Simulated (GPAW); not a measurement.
**MnGa7As8 (GaAs32 Mn2 d5p65): parallel and opposed starts**

Wanted: the moments of MnGa7As8 (GaAs32 Mn2 d5p65) and the energy of each order that was tried.

Calculated with GPAW 26.7.0; PBE; plane waves with GPAW's PAW setups, scalar-relativistic.

### 1. The starting structure

The structure is tetragonal, space group P-42m (No. 111). The conventional cell has a = 5.653 Å, b = 5.653 Å, c = 11.306 Å, α = 90.00°, β = 90.00°, γ = 90.00°. Nearest to Mn lie 4 As at 2.45 Å. Nearest to As lie 3 Ga at 2.45 Å and 1 Mn at 2.45 Å. Nearest to Ga lie 4 As at 2.45 Å. As has 4 Ga at 2.45 Å nearest. Nearest to Ga lie 4 As at 2.45 Å. substitutional dopants on the host's lattice, its constants typed without a cited source, atoms not relaxed. Farther neighbours are not listed.

The cell is a made-up one and need not be a known phase.

### 2. Order 1, typed as ferro ++

The parallel start comes first: it fits the smallest cell, keeps the most symmetry and shows whether parallel moments form.

Contents of order1.py:

```python
import json
import numpy as np
from ase import Atoms
from ase.parallel import paropen, parprint
from gpaw import GPAW

atoms = Atoms(['Mn', 'As', 'Ga', 'As', 'Ga', 'As', 'Ga', 'As', 'Mn', 'As', 'Ga', 'As', 'Ga', 'As', 'Ga', 'As', 'Ga', 'As', 'Ga', 'As', 'Ga', 'As', 'Ga', 'As', 'Ga', 'As', 'Ga', 'As', 'Ga', 'As', 'Ga', 'As'],
    cell=[[11.306, 0.0, 0.0],
         [0.0, 11.306, 0.0],
         [0.0, 0.0, 5.653]],
    scaled_positions=[[0.0, 0.0, 0.0],
         [0.125, 0.125, 0.25],
         [0.0, 0.25, 0.5],
         [0.125, 0.375, 0.75],
         [0.25, 0.0, 0.5],
         [0.375, 0.125, 0.75],
         [0.25, 0.25, 0.0],
         [0.375, 0.375, 0.25],
         [0.0, 0.5, 0.0],
         [0.125, 0.625, 0.25],
         [0.0, 0.75, 0.5],
         [0.125, 0.875, 0.75],
         [0.25, 0.5, 0.5],
         [0.375, 0.625, 0.75],
         [0.25, 0.75, 0.0],
         [0.375, 0.875, 0.25],
         [0.5, 0.0, 0.0],
         [0.625, 0.125, 0.25],
         [0.5, 0.25, 0.5],
         [0.625, 0.375, 0.75],
         [0.75, 0.0, 0.5],
         [0.875, 0.125, 0.75],
         [0.75, 0.25, 0.0],
         [0.875, 0.375, 0.25],
         [0.5, 0.5, 0.0],
         [0.625, 0.625, 0.25],
         [0.5, 0.75, 0.5],
         [0.625, 0.875, 0.75],
         [0.75, 0.5, 0.5],
         [0.875, 0.625, 0.75],
         [0.75, 0.75, 0.0],
         [0.875, 0.875, 0.25]],
    pbc=True,
    magmoms=[4.5, 0.0, 0.0, 0.0, 0.0, 0.0, 0.0, 0.0, 4.5, 0.0, 0.0, 0.0, 0.0, 0.0, 0.0, 0.0, 0.0, 0.0, 0.0, 0.0, 0.0, 0.0, 0.0, 0.0, 0.0, 0.0, 0.0, 0.0, 0.0, 0.0, 0.0, 0.0])
atoms.calc = GPAW(mode={'name': 'pw', 'ecut': 450},
    xc='PBE',
    kpts={'size': (3, 3, 5), 'gamma': True},
    occupations={'name': 'fermi-dirac', 'width': 0.05},
    convergence={'density': 1e-05, 'energy': 1e-05},
    maxiter=200,
    mixer={'name': 'pulay', 'beta': 0.05, 'nmaxold': 6, 'weight': 50},
    symmetry={'tolerance': 1e-4},
    txt='order1.txt')
e = atoms.get_potential_energy(force_consistent=True)
res = {'free_energy': e, 'energy_sigma0': atoms.get_potential_energy(), 'fermi_energy': atoms.calc.get_fermi_level()}
res['moments'] = atoms.get_magnetic_moments().tolist()
res['total'] = atoms.get_magnetic_moment()
parprint('site moments (muB):', np.round(res['moments'], 3))
parprint(f"total moment: {res['total']:.3f} muB")
parprint(f'free energy: {e:.6f} eV')
atoms.calc.write('order1.gpw')
with paropen('results.json', 'w') as f:
    json.dump(res, f)
```

Launch:

```console
$ OMP_NUM_THREADS=1 mpirun -n 4 gpaw python order1.py > order1.log
```

Numbers of over 12 decimals in the logs are rounded to 6 here.

The program printed:

```text
site moments (muB): [ 3.584e+00 -3.500e-02  2.500e-02 -3.500e-02  1.700e-02 -3.000e-03
  1.600e-02 -3.000e-03  3.584e+00 -3.500e-02  2.500e-02 -3.500e-02
  1.700e-02 -3.000e-03  1.600e-02 -3.000e-03  8.000e-03 -3.000e-03
  1.000e-03 -3.000e-03  1.700e-02 -3.500e-02  1.600e-02 -3.500e-02
  8.000e-03 -3.000e-03  1.000e-03 -3.000e-03  1.700e-02 -3.500e-02
  1.600e-02 -3.500e-02]
total moment: 8.000 muB
free energy: -142.737163 eV

--- order1.txt ---
Input parameters:
  mode=PW(ecut=450),
  convergence={'density': 1e-05, 'energy': 1e-05},
  kpts=MonkhorstPack(size=(3, 3, 5), gamma=True),
  maxiter=200,
  mixer=Pulay(name='pulay', nmaxold=6, beta=0.05, weight=50, sigma=0.015, g_ss=None),
  occupations=Occupations(name='fermi-dirac', width=0.05),
  symmetry=Symmetry(tolerance=0.0001),
  xc=XC(name='PBE')

Diagonalizing LCAO Hamiltonian
Converting LCAO to pw mode
        .---------------------------.
       /|                           |
      / |                           |
     /  |  As            As         |
    /   |       As            As    |
   /  Ga|           Ga              |
  /    As         As As         As  |
 *      .--Ga-------------Ga--------.
 |     / As As         As As       /
 | Ga /      Ga  Ga        Ga     /
 |   Mn Ga    As   Ga Ga    As   /
 |  /As            As           /
 | /      Ga            Ga     /
 |/                           /
 Mn------------Ga------------*

Atoms  # Å, Bohr magnetons
|    | symbol |        x |        y |        z |    initial magnetic moments |
|----|--------|----------|----------|----------|-----------------------------|
|  0 |     Mn | 0.000000 | 0.000000 | 0.000000 | ( 0.0000,  0.0000,  4.5000) |
|  1 |     As | 1.413250 | 1.413250 | 1.413250 | ( 0.0000,  0.0000,  0.0000) |
|  2 |     Ga | 0.000000 | 2.826500 | 2.826500 | ( 0.0000,  0.0000,  0.0000) |
|  3 |     As | 1.413250 | 4.239750 | 4.239750 | ( 0.0000,  0.0000,  0.0000) |
|  4 |     Ga | 2.826500 | 0.000000 | 2.826500 | ( 0.0000,  0.0000,  0.0000) |
|  5 |     As | 4.239750 | 1.413250 | 4.239750 | ( 0.0000,  0.0000,  0.0000) |
|  6 |     Ga | 2.826500 | 2.826500 | 0.000000 | ( 0.0000,  0.0000,  0.0000) |
|  7 |     As | 4.239750 | 4.239750 | 1.413250 | ( 0.0000,  0.0000,  0.0000) |
|  8 |     Mn | 0.000000 | 5.653000 | 0.000000 | ( 0.0000,  0.0000,  4.5000) |
|  9 |     As | 1.413250 | 7.066250 | 1.413250 | ( 0.0000,  0.0000,  0.0000) |
| 10 |     Ga | 0.000000 | 8.479500 | 2.826500 | ( 0.0000,  0.0000,  0.0000) |
| 11 |     As | 1.413250 | 9.892750 | 4.239750 | ( 0.0000,  0.0000,  0.0000) |
| 12 |     Ga | 2.826500 | 5.653000 | 2.826500 | ( 0.0000,  0.0000,  0.0000) |
| 13 |     As | 4.239750 | 7.066250 | 4.239750 | ( 0.0000,  0.0000,  0.0000) |
| 14 |     Ga | 2.826500 | 8.479500 | 0.000000 | ( 0.0000,  0.0000,  0.0000) |
| 15 |     As | 4.239750 | 9.892750 | 1.413250 | ( 0.0000,  0.0000,  0.0000) |
| 16 |     Ga | 5.653000 | 0.000000 | 0.000000 | ( 0.0000,  0.0000,  0.0000) |
| 17 |     As | 7.066250 | 1.413250 | 1.413250 | ( 0.0000,  0.0000,  0.0000) |
| 18 |     Ga | 5.653000 | 2.826500 | 2.826500 | ( 0.0000,  0.0000,  0.0000) |
| 19 |     As | 7.066250 | 4.239750 | 4.239750 | ( 0.0000,  0.0000,  0.0000) |
| 20 |     Ga | 8.479500 | 0.000000 | 2.826500 | ( 0.0000,  0.0000,  0.0000) |
| 21 |     As | 9.892750 | 1.413250 | 4.239750 | ( 0.0000,  0.0000,  0.0000) |
| 22 |     Ga | 8.479500 | 2.826500 | 0.000000 | ( 0.0000,  0.0000,  0.0000) |
| 23 |     As | 9.892750 | 4.239750 | 1.413250 | ( 0.0000,  0.0000,  0.0000) |
| 24 |     Ga | 5.653000 | 5.653000 | 0.000000 | ( 0.0000,  0.0000,  0.0000) |
| 25 |     As | 7.066250 | 7.066250 | 1.413250 | ( 0.0000,  0.0000,  0.0000) |
| 26 |     Ga | 5.653000 | 8.479500 | 2.826500 | ( 0.0000,  0.0000,  0.0000) |
| 27 |     As | 7.066250 | 9.892750 | 4.239750 | ( 0.0000,  0.0000,  0.0000) |
| 28 |     Ga | 8.479500 | 5.653000 | 2.826500 | ( 0.0000,  0.0000,  0.0000) |
| 29 |     As | 9.892750 | 7.066250 | 4.239750 | ( 0.0000,  0.0000,  0.0000) |
| 30 |     Ga | 8.479500 | 8.479500 | 0.000000 | ( 0.0000,  0.0000,  0.0000) |
| 31 |     As | 9.892750 | 9.892750 | 1.413250 | ( 0.0000,  0.0000,  0.0000) |

Unit cell  # Å
| periodic |         x |         y |        z |   lengths |    angles |
|----------|-----------|-----------|----------|-----------|-----------|
|      yes | 11.306000 |  0.000000 | 0.000000 | 11.306000 | 90.000000 |
|      yes |  0.000000 | 11.306000 | 0.000000 | 11.306000 | 90.000000 |
|      yes |  0.000000 |  0.000000 | 5.653000 |  5.653000 | 90.000000 |

Number of symmetries: 4

BZ-sampling:
  Number of BZ points: 45
  Number of IBZ points: 12

  Monkhorst-Pack size: [3, 3, 5]
  Monkhorst-Pack shift: [0, 0, 0]

K-points  # in reciprocal-cell coordinates
|     |                                coordinates |     weight |
|-----|--------------------------------------------|------------|
|   0 | (  0.00000000,   0.00000000,   0.00000000) | 0.02222222 |
|   1 | (  0.00000000,   0.00000000,   0.20000000) | 0.04444444 |
|   2 | (  0.00000000,   0.00000000,   0.40000000) | 0.04444444 |
|   3 | (  0.00000000,   0.33333333,   0.00000000) | 0.04444444 |
|   4 | (  0.00000000,   0.33333333,   0.20000000) | 0.08888889 |
|   5 | (  0.00000000,   0.33333333,   0.40000000) | 0.08888889 |
|   6 | (  0.33333333,   0.00000000,   0.00000000) | 0.04444444 |
|   7 | (  0.33333333,   0.00000000,   0.20000000) | 0.08888889 |
|   8 | (  0.33333333,   0.00000000,   0.40000000) | 0.08888889 |
|   9 | (  0.33333333,   0.33333333,   0.00000000) | 0.08888889 |
| ... |                                            |            |
|  11 | (  0.33333333,   0.33333333,   0.40000000) | 0.17777778 |

Plane wave coefficients: 15715
Cutoff: 450.000000 eV

Spin-components: 2 (collinear spins)
Bands:           101
Projectors:      162
Spin-degeneracy: 1
Datatype:        complex128

Parallelization:
  kpt:    4
  domain: 1
  band:   1

Density:
  Valence electrons: 152.0
  Components: 2
  Grid points: [56 56 28]
  Charge: 0.0  # |e|

Potential:
  Grid points: [56 56 28]

species:
  Mn:
    name:    Manganese
    Z:       25.0
    valence: 15
    core:    10
    charge:  0.0  # [|e|]
    compensation charges:
      type: gauss
      rc: 0.38  # [Å]
      lmax: 2
    cutoffs:
      filter: 2.14  # [Å]
      core: 0.86  # [Å]
    projectors
    | kind |    occ | energy [eV] | rcut [Å] |
    |------|--------|-------------|----------|
    |   3s |  2.000 |     -85.859 |    1.275 |
    |   4s |  2.000 |      -5.106 |    1.275 |
    |   3p |  6.000 |     -54.597 |    1.281 |
    |   4p |  0.000 |      -1.371 |    1.281 |
    |   3d |  5.000 |      -6.771 |    1.138 |
    |    d |        |      20.441 |    1.138 |

    Using partial waves for Mn as LCAO basis

  As:
    name:    Arsenic
    Z:       33.0
    valence: 5
    core:    28
    charge:  0.0  # [|e|]
    compensation charges:
      type: gauss
      rc: 0.33  # [Å]
      lmax: 2
    cutoffs:
      filter: 1.87  # [Å]
      core: 2.96  # [Å]
    projectors
    | kind |    occ | energy [eV] | rcut [Å] |
    |------|--------|-------------|----------|
    |   4s |  2.000 |     -14.487 |    1.058 |
    |   4p |  3.000 |      -5.196 |    1.058 |
    |    s |        |      12.725 |    1.058 |
    |    p |        |      22.016 |    1.058 |
    |    d |        |       0.000 |    1.058 |

    Using partial waves for As as LCAO basis

  Ga:
    name:    Gallium
    Z:       31.0
    valence: 3
    core:    28
    charge:  0.0  # [|e|]
    compensation charges:
      type: gauss
      rc: 0.37  # [Å]
      lmax: 2
    cutoffs:
      filter: 2.06  # [Å]
      core: 4.17  # [Å]
    projectors
    | kind |    occ | energy [eV] | rcut [Å] |
    |------|--------|-------------|----------|
    |   4s |  2.000 |      -8.945 |    1.164 |
    |   4p |  1.000 |      -2.580 |    1.164 |
    |    s |        |      18.266 |    1.164 |
    |    p |        |      24.631 |    1.164 |
    |    d |        |       0.000 |    1.164 |

    Using partial waves for Ga as LCAO basis

Reference energy: -1787461.155153  # eV

eigensolver:
  PPCG
  Converge bands: occupied
  niter=2

density mixing:
  Pulay-Mixer
  Linear mixing parameters: 0.05
  Old densities: 6
  Fourier metric: weight=50, sigma=0.015

occupation numbers:
  Fermi-Dirac:
    width: 0.0500  # eV

poisson solver:
  ecut: 3600.000000  # eV

xc functional:
  name: PBE with 2 nearest neighbor stencil

convergence criteria:
- Maximum integral of absolute [dens]ity change: 1e-05 electrons / valence electron
- Maximum [total energy] change in last 3 cyles: 1e-05 eV / valence electron
- Maximum integral of absolute [eigenst]ate change: 4e-08 eV^2 / valence electron
maximum number of iterations: 200

SCF iterations
|iter     |      energy | eigst |  dens |  magmom |
|---------|-------------|-------|-------|---------|
|iter:   1|       0s | -144.052967 | -0.01 |       |  +9.0181|
|iter:   2|      27s | -143.585861 | -1.50 | -0.92 |  +8.9671|
|iter:   3|      54s | -143.064405 | -1.91 | -0.96 |  +8.8564|
|iter:   4|      81s | -142.845780 | -1.12 | -1.03 |  +8.2863|
|iter:   5|     108s | -142.765639 | -2.49 | -1.45 |  +8.2825|
|iter:   6|     135s | -142.790795 | -2.56 | -1.48 |  +8.1055|
|iter:   7|     162s | -142.709514 | -2.83 | -1.73 |  +8.1426|
|iter:   8|     190s | -142.721320 | -2.60 | -1.77 |  +7.9874|
|iter:   9|     216s | -142.718574 | -4.04 | -2.31 |  +8.0012|
|iter:  10|     242s | -142.717279 | -4.09 | -2.36 |  +8.0113|
[... 16 iterations left out ...]
|iter:  27|     652s | -142.718229c| -7.95c| -4.46 |  +8.0000|
|iter:  28|     665s | -142.718230c| -8.20c| -4.66 |  +8.0000|
|iter:  29|     679s | -142.718229c| -8.12c| -4.68 |  +8.0001|
|iter:  30|     691s | -142.718229c| -8.31c| -4.78 |  +8.0001|
|iter:  31|     704s | -142.718229c| -8.42c| -4.80 |  +8.0000|
|iter:  32|     717s | -142.718229c| -8.77c| -4.82 |  +8.0000|
|iter:  33|     730s | -142.718229c| -8.81c| -4.82 |  +8.0000|
|iter:  34|     743s | -142.718229c| -9.09c| -4.86 |  +8.0000|
|iter:  35|     756s | -142.718229c| -9.10c| -4.97 |  +8.0000|
|iter:  36|     769s | -142.718229c| -9.20c| -5.10c|  +8.0000|

Converged in 36 steps
Energy contributions relative to reference atoms: (reference = -1787461.155153)

Energy contributions:
  Kinetic:         415.648763
  Coulomb:        -368.940933
  Zero:              0.563676
  External:          0.000000
  Xc:             -189.970801
  Entropy:          -0.037869
  Spinorbit:         0.000000
  ----------------------------
  Free energy:    -142.737163
  Extrapolated:   -142.718229

dipole moment: (-108.426300, -111.955356, -111.954240)  # |e|*Ang

Total magnetic moment: (0.000000, 0.000000, 8.000033)

Local magnetic moments
|        x |        y |         z |
|----------|----------|-----------|
| 0.000000 | 0.000000 |  3.583937 |  # Mn   0
| 0.000000 | 0.000000 | -0.035448 |  # As   1
| 0.000000 | 0.000000 |  0.025451 |  # Ga   2
| 0.000000 | 0.000000 | -0.035448 |  # As   3
| 0.000000 | 0.000000 |  0.016534 |  # Ga   4
| 0.000000 | 0.000000 | -0.002545 |  # As   5
| 0.000000 | 0.000000 |  0.016332 |  # Ga   6
| 0.000000 | 0.000000 | -0.002545 |  # As   7
| 0.000000 | 0.000000 |  3.583937 |  # Mn   8
| 0.000000 | 0.000000 | -0.035448 |  # As   9
| 0.000000 | 0.000000 |  0.025451 |  # Ga  10
| 0.000000 | 0.000000 | -0.035448 |  # As  11
| 0.000000 | 0.000000 |  0.016534 |  # Ga  12
| 0.000000 | 0.000000 | -0.002545 |  # As  13
| 0.000000 | 0.000000 |  0.016332 |  # Ga  14
| 0.000000 | 0.000000 | -0.002545 |  # As  15
[...]
| 0.000000 | 0.000000 |  0.016332 |  # Ga  22
| 0.000000 | 0.000000 | -0.035448 |  # As  23
| 0.000000 | 0.000000 |  0.008209 |  # Ga  24
| 0.000000 | 0.000000 | -0.002545 |  # As  25
| 0.000000 | 0.000000 |  0.001303 |  # Ga  26
| 0.000000 | 0.000000 | -0.002545 |  # As  27
| 0.000000 | 0.000000 |  0.016534 |  # Ga  28
| 0.000000 | 0.000000 | -0.035448 |  # As  29
| 0.000000 | 0.000000 |  0.016332 |  # Ga  30
| 0.000000 | 0.000000 | -0.035448 |  # As  31

Fermi level: 4.883
Eigenvalues  # (at kpt = [0.000, 0.000, 0.000])
| band index |      eig [eV] | occ [0-1] |      eig [eV] | occ [0-1] |
|------------|---------------|-----------|---------------|-----------|
|          0 |       -76.215 |     1.000 |       -72.252 |     1.000 |
|        ... |               |           |               |           |
|         68 |         3.299 |     1.000 |         3.718 |     1.000 |
|         69 |         3.299 |     1.000 |         4.351 |     1.000 |
|         70 |         3.311 |     1.000 |         4.407 |     1.000 |
|         71 |         3.404 |     1.000 |         4.408 |     1.000 |
|         72 |         3.658 |     1.000 |         5.352 |     0.000 |
|         73 |         3.797 |     1.000 |         5.550 |     0.000 |
|         74 |         3.797 |     1.000 |         5.741 |     0.000 |
|         75 |         3.957 |     1.000 |         5.843 |     0.000 |
|         76 |         4.095 |     1.000 |         6.036 |     0.000 |
|         77 |         4.512 |     0.999 |         6.201 |     0.000 |
|         78 |         4.729 |     0.956 |         6.220 |     0.000 |
|         79 |         5.400 |     0.000 |         6.265 |     0.000 |
|         80 |         5.483 |     0.000 |         6.272 |     0.000 |
|         81 |         5.483 |     0.000 |         6.272 |     0.000 |
|         82 |         5.681 |     0.000 |         6.503 |     0.000 |
|        ... |               |           |               |           |
|        100 |         8.773 |     0.000 |         9.232 |     0.000 |

No gap
No difference between direct/indirect transitions
```

The job ended after 14 min (4 MPI ranks of Arm Neoverse V1, shared host; peak memory 2.5 GiB).

Spin moment in the augmentation sphere by element, in μB:

```
element  atoms   mean  spread (r.m.s.)  least  largest
     Mn      2   3.58             0.00   3.58     3.58
     As     16  -0.02             0.02  -0.04     0.00
     Ga     14   0.01             0.01   0.00     0.03
```

The atoms farthest from the mean of their element:

```csv
atom,"x, y, z (Å)",spin moment in the augmentation sphere (μB)
As2,"1.41, 1.41, 1.41",-0.04
As4,"1.41, 4.24, 4.24",-0.04
As8,"4.24, 4.24, 1.41",0.00
As6,"4.24, 1.41, 4.24",0.00
As14,"4.24, 7.07, 4.24",0.00
As16,"4.24, 9.89, 1.41",0.00
As12,"1.41, 9.89, 4.24",-0.04
As10,"1.41, 7.07, 1.41",-0.04
```

Read from the output:

* magnetization: 8.000 μB
* final state: ferromagnetic

After 36 cycles the largest moment stands at 3.58 μB.

[end of part 1 of 2]

[Logs and program files are shortened in this print: banners, set-up blocks, solver, clock and traceback lines can be left out without a mark of their own.]

[Logs are printed without paths, hosts, clocks, repeated set-up lines and the standing remarks that a program may print on its own settings, such as how far it seeks lower states.]

[Hosts, paths, dates, database ids (printed as entryN), source tags and the programs' standing remarks are cut or masked in the printed files.]

[Where a cell is said to come from a database of computed structures, the database is the Materials Project.]
